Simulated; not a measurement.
## Photoemission of amorphous SiO

Aim: make a small model of amorphous SiO and see how disorder spreads its core levels and valence spectrum.

Program: an electronic-structure code. Level of theory: DFT, PBE, plane-wave PAW, scalar-relativistic; PAW set soft_1. Results are calculated unless marked as measured.

### Step 1. The structure

The cell holds 36 atoms: 18 Si and 18 O. Its edges and angles: a = 8.494 Å, b = 8.494 Å, c = 8.494 Å, α = 90.0°, β = 90.0°, γ = 90.0°. How the cell was made: glass; density 2.15 g/cm³; hottest run set to 3400 K; random start, relaxed, three short dynamics runs, relaxed.

### Step 2. Relaxing the atoms

Random starting positions are first pushed apart, with loose settings.

Contents of input.yaml:

```yaml
crystal:
  lattice:
    - [8.4942445963, 0.0, 0.0]
    - [0.0, 8.4942445963, 0.0]
    - [0.0, 0.0, 8.4942445963]
  atoms:
    - { symbol: Si, position: [0.9430561056, 0.5113275528, 0.9762437057] }
    - { symbol: Si, position: [0.0808360239, 0.607355832, 0.3764865844] }
    - { symbol: Si, position: [0.801901207, 0.1745278161, 0.8716352742] }
    - { symbol: Si, position: [0.5439414008, 0.9022150797, 0.4771535238] }
    - { symbol: Si, position: [0.4304962777, 0.7889467175, 0.9841529999] }
    - { symbol: Si, position: [0.1776925858, 0.6088516168, 0.7048647456] }
    - { symbol: Si, position: [0.4978675988, 0.493619834, 0.5002261893] }
    - { symbol: Si, position: [0.9585822861, 0.3499373998, 0.2237711468] }
    - { symbol: Si, position: [0.1707298194, 0.2213516599, 0.9625074113] }
    - { symbol: Si, position: [0.0419680372, 0.9150572012, 0.5371708512] }
    - { symbol: Si, position: [0.3950105103, 0.3073579197, 0.8070479361] }
    - { symbol: Si, position: [0.7877274985, 0.6217780654, 0.2375048176] }
    - { symbol: Si, position: [0.5058931942, 0.0714182221, 0.7000873205] }
    - { symbol: Si, position: [0.6171147571, 0.0633796207, 0.225141601] }
    - { symbol: Si, position: [0.1129725553, 0.8969057816, 0.9697327317] }
    - { symbol: Si, position: [0.8331636567, 0.3537918636, 0.633914728] }
    - { symbol: Si, position: [0.7857538492, 0.9700710402, 0.6597066845] }
    - { symbol: Si, position: [0.2463094556, 0.9265030624, 0.3314017689] }
    - { symbol: O, position: [0.034841521, 0.1618466513, 0.8161540947] }
    - { symbol: O, position: [0.3809120287, 0.4513279262, 0.6847571943] }
    - { symbol: O, position: [0.728427096, 0.0032605866, 0.0978702544] }
    - { symbol: O, position: [0.7424176727, 0.9273216498, 0.40176568] }
    - { symbol: O, position: [0.4192202157, 0.14160694, 0.894987301] }
    - { symbol: O, position: [0.3261215646, 0.7572471417, 0.758690775] }
    - { symbol: O, position: [0.6182334147, 0.8393605982, 0.6761801226] }
    - { symbol: O, position: [0.8663400773, 0.5606491317, 0.7589118499] }
    - { symbol: O, position: [0.9529554993, 0.2413753216, 0.0720602276] }
    - { symbol: O, position: [0.4373294246, 0.073273447, 0.4303594418] }
    - { symbol: O, position: [0.9788569082, 0.4337079801, 0.7776673531] }
    - { symbol: O, position: [0.1425784578, 0.5086535744, 0.8533727656] }
    - { symbol: O, position: [0.3580413574, 0.7197846633, 0.2858896299] }
    - { symbol: O, position: [0.5968774043, 0.7322475334, 0.5402557312] }
    - { symbol: O, position: [0.3300161758, 0.7864888272, 0.5010277564] }
    - { symbol: O, position: [0.0939821685, 0.6780842948, 0.9153741692] }
    - { symbol: O, position: [0.1645003764, 0.4370700823, 0.4320521764] }
    - { symbol: O, position: [0.5062684626, 0.5172032243, 0.0867779257] }
kpoints:
  mp_grid: { grid: [1, 1, 1] }
scf:
  occupations: { method: fermi_dirac, width: 0.1 }
  n_extra_bands: 24
hamiltonian:
  xc: pbe
  pseudopotentials: { kind: paw, paw: { folder: soft_1 } }
output:
  forces: true
basis:
  ecutwfc: 320
relax:
  f_tol: 0.2
  max_steps: 25
```

On the command line:

```sh
$ dft run input.yaml --threads 8 --pin off --max-ram 23552MiB --backend cpu --events-out ev --progress --plain --runs-dir out
```

Numbers of over 12 decimals in the logs are rounded to 6 here.

The log of the run:

```text
Warning: basis.ecutwfc = 320 eV is below the records' recommended 420 eV, and the density's cutoff is lower with it unless basis.ecutrho_ratio is high enough to keep the records' density cutoff: compare with a run at a higher cutoff
scf.n_extra_bands = 24 over 90 filled bands (N_el = 180.0): the run solves 114 bands
Engine: dft, aarch64-unknown-linux-gnu
Pseudopotentials: kind: paw
Pseudopotential: Si, paw, valence charge 4, recommended cutoff 420 eV (normal), soft_1/Si.paw
Pseudopotential: O, paw, valence charge 6, recommended cutoff 420 eV (normal), soft_1/O.paw
Functional definition: PBE
  parameter kappa = 0.804
  parameter beta = 0.066725
  exchange = pbe_x(kappa = kappa, mu = beta*pi^2/3)
  correlation = pbe_c(beta = beta)
Crystal: 36 atoms, lattice volume = 612.878 Å³
Basis set: ecut = 320 eV, 8025 PW (Γ), exchange–correlation on 100×100×100 points (8 copies of the dense FFT grid, shifted against one another)
Bands: 114, of which v1, the nominal top of the filled ones, is band 90 counted from 1 (89 counted from 0)
Symmetry: 1 space group operations
Space group: P1 (ITA 1), of the structure as read, at distance tolerance 8.5e-5 Å
k-points: 1
Non-local potential: Si, projectors of the file, l = 0: 2, l = 1: 2, l = 2: 1
Non-local potential: O, projectors of the file, l = 0: 2, l = 1: 2, l = 2: 1
PAW form: soft (Blöchl's): semilocal exchange-correlation on the pseudo side does not see the compensation charge
PAW one-centre angular grid: Si, 110 points (default); XC on 64 Gauss nodes
PAW one-centre angular grid: O, 110 points (default); XC on 64 Gauss nodes
Initial density: superposition of atomic densities (chi_scale 0.1, normalization cell, long waves kept (reshape's long-wave potential 0.97 eV rms))
Initial wavefunctions: pseudopotential atomic-orbital guess
Functional: x = pbe(κ = 0.804, μ = 0.219515), c = pbe(β = 0.066725)
SCF iter   1: F=—  HF=-21625.960547 eV  |F-HF|=—  |Δ(HF+E_count)|=         —  Δρ=9.00e-2  dr2=1.44e2  ethr=3.10e-3  ⟨swp⟩=9.0  Hψ=626  notcnv=0
preconditioner: auto → LDOS  [metal: Δε(μ)=0.108 eV  Ē_g=7.659 eV  σ=0.100 eV  W_gap=0.26  n_scr=122 (ndim 8)  ℏωp=18.9 eV  f_vac=0.027  D(μ)=13.12/eV (n_scr^D=80)  β→1.0]
SCF iter   2: F=—  HF=-21621.886114 eV  |F-HF|=—  |Δ(HF+E_count)|=    4.07e0  Δρ=1.13e-1  dr2=1.33e2  ethr=3.10e-3  ⟨swp⟩=9.0  Hψ=343  notcnv=0  defer=2
SCF iter   3: F=—  HF=-21606.628960 eV  |F-HF|=—  |Δ(HF+E_count)|=    1.53e1  Δρ=2.96e-2  dr2=7.82e0  ethr=3.10e-3  ⟨swp⟩=6.0  Hψ=291  notcnv=0
SCF iter   4: F=—  HF=-21605.947645 eV  |F-HF|=—  |Δ(HF+E_count)|=   6.81e-1  Δρ=9.84e-3  dr2=7.73e-1  ethr=3.10e-3  ⟨swp⟩=2.0  Hψ=163  notcnv=0  defer=1
SCF iter   5: F=—  HF=-21605.922466 eV  |F-HF|=—  |Δ(HF+E_count)|=   2.52e-2  Δρ=3.88e-3  dr2=1.03e-1  ethr=4.30e-4  ⟨swp⟩=3.0  Hψ=219  notcnv=0  defer=1
[...]
relax step   2: F+E_penalty+E_count = -21615.65549305 eV  Δ(F+E_penalty+E_count) = -9.727e0 eV  max|allowed force component| = 7.288e0 eV/Å  Δτ_max = 0.1949 Å  (8 SCF iters, dr2 threshold 1.00e-4 eV, accepted)
relax step   5: F+E_penalty+E_count = -21636.48648277 eV  Δ(F+E_penalty+E_count) = -4.373e0 eV  max|allowed force component| = 3.123e0 eV/Å  Δτ_max = 0.1950 Å  (8 SCF iters, dr2 threshold 1.00e-4 eV, accepted)
relax step  10: F+E_penalty+E_count = -21652.60988446 eV  Δ(F+E_penalty+E_count) = -1.768e0 eV  max|allowed force component| = 1.563e0 eV/Å  Δτ_max = 0.1950 Å  (7 SCF iters, dr2 threshold 1.00e-4 eV, accepted)
relax step  15: F+E_penalty+E_count = -21659.11919158 eV  Δ(F+E_penalty+E_count) = -1.161e0 eV  max|allowed force component| = 1.278e0 eV/Å  Δτ_max = 0.1952 Å  (7 SCF iters, dr2 threshold 1.00e-4 eV, accepted)
relax step  20: F+E_penalty+E_count = -21662.88285941 eV  Δ(F+E_penalty+E_count) = -4.332e-1 eV  max|allowed force component| = 8.291e-1 eV/Å  Δτ_max = 0.1943 Å  (7 SCF iters, dr2 threshold 1.00e-4 eV, accepted)
relax step  25: F+E_penalty+E_count = -21664.38289816 eV  Δ(F+E_penalty+E_count) = -4.550e-1 eV  max|allowed force component| = 8.495e-1 eV/Å  Δτ_max = 0.1952 Å  (10 SCF iters, accepted)
Step failed. What follows is not a result of the run: it is the report of the last solve that finished, which converged after 10 SCF iterations.
Free energy (F): -21664.382898 eV
Harris-Foulkes:  -21664.382898 eV  (|F-HF|=3.30e-9)
Internal energy: -21664.300213 eV  (E = F + TS)
E sigma→0 (E₀):  -21664.341556 eV
Entropy (-TS):   -0.082685 eV (-2.297 meV/atom)
Fermi energy:    4.790257 eV
--- Per-component energies (eV) ---
  E_band       = -736.558840
  E_kinetic    = 3823.990692
  E_local      = -11702.417630  (includes V_loc(G=0)·N_el)
  E_nonlocal   = 1303.668232
  E_hartree    = 4571.714820
  E_xc         = -2304.670592
  E_vxc        = -2503.069082  (∫ρ·V_xc dr)
  E_paw        = -12128.421714  (= ΣΔE_a)
  E_vpaw       = -802.201942  (= ΣTr[D̂ρ^β])
  E_aug_tail   = 0.040390  (compensation charges beyond the density's cutoff)
  E_ewald      = -5228.204412
  E_smearing   = -0.082685  (= −TS)
  E_closure    = -0.000000  (closes the sum)
  Σ components = -21664.382898   (vs F -21664.382898, Δ=0.00e0)
--- Forces (eV/Å), atoms counted from 1 ---
  atom   1  Si     0.13106545     0.00304632    -0.20263416
  atom   2  Si     0.07954420     0.08858098     0.06947833
  atom   3  Si     0.26896178     0.13182097    -0.17351577
  atom   4  Si     0.61517606     0.39704648    -0.51040591
  atom   5  Si    -0.68224547    -0.20980822    -0.18710684
  atom   6  Si     0.38616545    -0.77701561    -0.18205176
  atom   7  Si     0.02772302     0.25482022    -0.05048376
  atom   8  Si     0.30645751    -0.11414593     0.11071491
[...]
atom  33  O     -0.84947848     0.16894968     0.26165332
  atom  34  O      0.06855329    -0.16848414     0.20278277
  atom  35  O     -0.08384761     0.01059556     0.10805053
  atom  36  O      0.23539944    -0.02167055     0.22422424
  max |Σ_I F_I| component: 6.58e-5 eV/Å
End of that report.
Error: geometry relaxation did not converge after 25 steps: max|allowed force component| = 8.49e-1 eV/Å (threshold 2.0e-1). Raise `relax.max_steps` over both its present limit and 25, loosen `relax.f_tol`, or start from a geometry closer to equilibrium. Where this run's directory can be resumed (`checkpoint.write`), a resume goes on for up to `relax.max_steps` more
```

Wall time 26 s (8 threads of Arm Neoverse V2, shared host); peak memory 0.5 GiB.

The run stopped before the relaxation met all its tests.

The program's message: “Error: geometry relaxation did not converge after 25 steps: max|allowed force component| = 8.49e-1 eV/Å (threshold 2.0e-1). Raise `relax.max_steps` over both its present limit and 25, loosen `relax.f_ …”

(Continued in part 2 of 8.)

[Logs are printed without paths, hosts, clocks, repeated set-up lines and the standing remarks that a program may print on its own settings, such as how far it seeks lower states.]

[Hosts, paths, dates, database ids (printed as entryN), source tags and the programs' standing remarks are cut or masked in the printed files.]

[Maps of the electrostatic potential energy from the program leave out the sawtooth potential of an applied field or a dipole correction, so their vacuum need not be flat; work functions include it.]
